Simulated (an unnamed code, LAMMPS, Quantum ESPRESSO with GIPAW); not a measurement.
# P4AlCa4F11O10: from melt to NMR spectrum, part 2 of 2

LAMMPS, the unnamed code and Quantum ESPRESSO with GIPAW; PBE.

So far. Step 3 (Field gradients): ELF in the ac plane at fractional y = 0.767, with atoms of P and Ca and F and O within 0.2 Å of it. It is the smooth field of the valence electrons, not physical close to the nuclei.

### 5. Shieldings

Linear response to a magnetic field of long wavelength gives the induced current, and from it the shielding tensor of every atom at once.

File nmr.in:

```
&inputgipaw
  job = 'nmr'
  prefix = 'x'
  tmp_dir = './tmp/'
  restart_mode = 'from_scratch'
  verbosity = 'low'
  q_gipaw = 0.01
  spline_ps = .true.
  conv_threshold = 1.0d-12
  use_nmr_macroscopic_shape = .false.
  pawproj(1) = .true.
  pawproj(2) = .true.
  pawproj(3) = .true.
  pawproj(4) = .true.
  pawproj(5) = .true.
/
```

Started as:

```
$ mpirun -np 8 gipaw.x -in nmr.in > nmr.out
```

This build of gipaw.x prints that it isn't audited and that its numbers are no references by themselves.

The f-sum rule, a check on cutoff and mesh, is missed by at most 0.013 electrons on its diagonal, or 4.5e-4 an atom.

### 6. Sites, surroundings and shifts

A spectrum shows classes of sites and no single atoms, so each atom is labelled by its neighbours.

The shieldings hold no macroscopic shape term. Neighbours count within bond cut-offs, each next neighbour once, also across a shared edge; Qn counts bridges to any network cation, and angles are those at anions between two network cations; modifiers count anions within a fixed reach (Li 2.6, Na and Ca 3.0, Sr 3.2, Ba 3.4, K 3.45 Å to O), and bonds to H stay out of an anion's mean; (×n) marks like atoms. Qn is a tetrahedron with n bridging anions; a number in brackets is a coordination number. C_Q is for 27Al, 17O and 43Ca.

| atom | surroundings | further | mean bond (Å) | bridge angle (°) | σ_iso (ppm) | span (ppm) | C_Q (MHz) | η_Q |
| --- | --- | --- | --- | --- | --- | --- | --- | --- |
| P1 | Q3 | O4; next 1 Al, 2 P | 1.569 | 134 | 315.9 | 299.7 | - | - |
| P2 | P[5] | F2O3; next 3 P | 1.616 | 137 | 352.9 | 132.6 | - | - |
| P3 | Q3 | O4; next 1 Al, 2 P | 1.559 | 142 | 320.0 | 264.6 | - | - |
| P4 | Q3 | O4; next 3 P | 1.565 | 134 | 321.0 | 253.7 | - | - |
| Al5 | Al[5] | F3O2; next 2 P | 1.804 | 144 | 532.1 | 67.6 | -7.69 | 0.94 |
| Ca6 | Ca[6] | F6 | 2.341 | - | 1146 | 74 | -5.22 | 0.28 |
| Ca7 | Ca[7] | F6O | 2.441 | - | 1154 | 56 | -3.52 | 0.98 |
| Ca8 | Ca[6] | F4O2 | 2.410 | - | 1130 | 158 | 7.09 | 0.94 |
| Ca9 | Ca[7] | F4O3 | 2.410 | - | 1130 | 81 | -3.68 | 0.66 |
| F10 | free F | near 3 Ca | 2.255 | - | 172.1 | 90.5 | - | - |
| F11 | non-bridging P-F | - | 1.591 | - | 134.6 | 190.7 | - | - |
| F12 | free F | near 3 Ca | 2.309 | - | 201.5 | 150.4 | - | - |
| F13 | free F | near 3 Ca | 2.312 | - | 186.2 | 150.3 | - | - |
| F14 | non-bridging Al-F | near 1 Ca | 1.821 | - | 264.4 | 116.3 | - | - |
| F15 | free F | near 3 Ca | 2.306 | - | 192.9 | 199.3 | - | - |
| F16 | non-bridging Al-F | - | 1.698 | - | 325.7 | 58.0 | - | - |
| F17 | non-bridging Al-F | near 1 Ca | 1.849 | - | 279.2 | 114.5 | - | - |
| F18 | free F | near 3 Ca | 2.347 | - | 206.3 | 105.9 | - | - |
| F19 | free F | near 3 Ca | 2.344 | - | 203.3 | 86.8 | - | - |
| F20 | non-bridging P-F | - | 1.612 | - | 127.6 | 220.0 | - | - |
| O21 | bridging P-O-P | - | 1.617 | 137 | 112.0 | 120.7 | -9.75 | 0.17 |
| O22 | non-bridging P-O | near 2 Ca | 1.486 | - | 141.0 | 91.8 | -5.69 | 0.26 |
| O23 | bridging P-O-P | - | 1.620 | 128 | 112.3 | 91.3 | -8.73 | 0.50 |
| O24 | bridging P-O-P | - | 1.623 | 137 | 108.3 | 135.2 | -9.86 | 0.30 |
| O25 | bridging P-O-P | - | 1.613 | 137 | 120.9 | 105.6 | -9.41 | 0.28 |
| O26 | bridging Al-O-P | - | 1.653 | 151 | 162.6 | 92.3 | -6.44 | 0.22 |
| O27 | bridging P-O-P | - | 1.628 | 137 | 102.4 | 140.7 | -9.79 | 0.23 |
| O28 | bridging Al-O-P | - | 1.677 | 136 | 160.8 | 96.8 | -6.44 | 0.18 |
| O29 | non-bridging P-O | near 1 Ca | 1.472 | - | 132.9 | 98.5 | -5.58 | 0.20 |
| O30 | non-bridging P-O | near 3 Ca | 1.476 | - | 148.6 | 92.6 | -5.50 | 0.03 |

Gathered by surroundings (P_Q = |C_Q| (1 + η²/3)^½):

| nucleus | surroundings | atoms | scale | mean (ppm) | range (ppm) | mean P_Q (MHz) |
| --- | --- | --- | --- | --- | --- | --- |
| 31P | Q3 | 3 | σ_iso | 318.9 | 315.9 to 321.0 | - |
| 31P | P[5] | 1 | σ_iso | 352.9 | - | - |
| 27Al | Al[5] | 1 | σ_iso | 532.1 | - | 8.74 |
| 19F | non-bridging P-F | 2 | σ_iso | 131.1 | 127.6 to 134.6 | - |
| 19F | free F | 6 | σ_iso | 193.7 | 172.1 to 206.3 | - |
| 19F | non-bridging Al-F | 3 | σ_iso | 289.8 | 264.4 to 325.7 | - |
| 17O | bridging P-O-P | 5 | σ_iso | 111.2 | 102.4 to 120.9 | 9.66 |
| 17O | non-bridging P-O | 3 | σ_iso | 140.8 | 132.9 to 148.6 | 5.63 |
| 17O | bridging Al-O-P | 2 | σ_iso | 161.7 | 160.8 to 162.6 | 6.48 |
| 43Ca | Ca[6] | 2 | σ_iso | 1138 | 1130 to 1146 | 6.68 |
| 43Ca | Ca[7] | 2 | σ_iso | 1142 | 1130 to 1154 | 3.99 |

### 7. Result

One setting is changed on the same model to see how far the values hang on it.

Mean and r.m.s. change of σ_iso (ppm) by element against the run above.

```csv
run,P mean,P r.m.s.,Al mean,Al r.m.s.,F mean,F r.m.s.,O mean,O r.m.s.,Ca mean,Ca r.m.s.
"atoms and cell as quenched, not relaxed by DFT",+39.5,41.0,-14.2,14.2,+1.2,29.8,+1.8,28.9,-4.6,30.6
```

### 8. Outcome

* non-bridging anions per network cation: 1.60
* 31P in Q3: 3 atoms, mean σ_iso 318.9 ppm
* 31P, P with 5 neighbours: 1 atom, mean σ_iso 352.9 ppm
* 27Al, Al with 5 neighbours: 1 atom, mean σ_iso 532.1 ppm, mean P_Q 8.74 MHz
* 19F, non-bridging P-F: 2 atoms, mean σ_iso 131.1 ppm
* 19F, free F: 6 atoms, mean σ_iso 193.7 ppm
* 19F, non-bridging Al-F: 3 atoms, mean σ_iso 289.8 ppm
* 17O, bridging P-O-P: 5 atoms, mean σ_iso 111.2 ppm, mean P_Q 9.66 MHz
* 17O, non-bridging P-O: 3 atoms, mean σ_iso 140.8 ppm, mean P_Q 5.63 MHz
* 17O, bridging Al-O-P: 2 atoms, mean σ_iso 161.7 ppm, mean P_Q 6.48 MHz
* 43Ca, Ca with 6 neighbours: 2 atoms, mean σ_iso 1138 ppm, mean P_Q 6.68 MHz
* 43Ca, Ca with 7 neighbours: 2 atoms, mean σ_iso 1142 ppm, mean P_Q 3.99 MHz

The 30 atoms fall into 11 classes of surroundings; 31P covers σ_iso 315.9 to 352.9 ppm over Q3 and P[5]. Non-bridging oxygens have smaller couplings than bridging ones (mean P_Q 5.6 against 8.7 MHz), as their bonds to the modifiers are more ionic. Over the 6 sites of class free F, σ_iso rises with the mean bond length, by 3.5 ppm for each 0.01 Å (correlation +0.91; few points, so a rough guide). Over the 5 sites of class bridging P-O-P, σ_iso falls with the mean bond length, by 11 ppm for each 0.01 Å (correlation -0.96; few points, so a rough guide). The cell grew by 1.2 % in volume. With atoms and cell as quenched, not relaxed by DFT the shieldings of P move most, by 41.0 ppm r.m.s. The shares of structural units belong to this one small cell, cooled at 100 K/ps, and are not those of a real glass; strain and the lack of motion tend to raise C_Q of tetrahedral and modifier sites. In tests on four oxide crystals this set-up gave field gradients 4 to 9 % above those of a second PAW code at oxygen, and 6 % below at Al in corundum. Semilocal functionals place the empty d states of Ca too low, which deshields neighbouring O and F too much. The k mesh (2×2×2, shifted) is coarse and was not converged for this cell.

[Logs are printed without paths, hosts, clocks, repeated set-up lines and the standing remarks that a program may print on its own settings, such as how far it seeks lower states.]

[Hosts, paths, dates, database ids (printed as entryN), source tags and the programs' standing remarks are cut or masked in the printed files.]

[Where a shifted k mesh is named, it is that of the shielding runs; field gradients and relaxations by the unnamed code can have run on the unshifted mesh.]

[This study's Quantum ESPRESSO runs used a patched development version (8.0dev).]
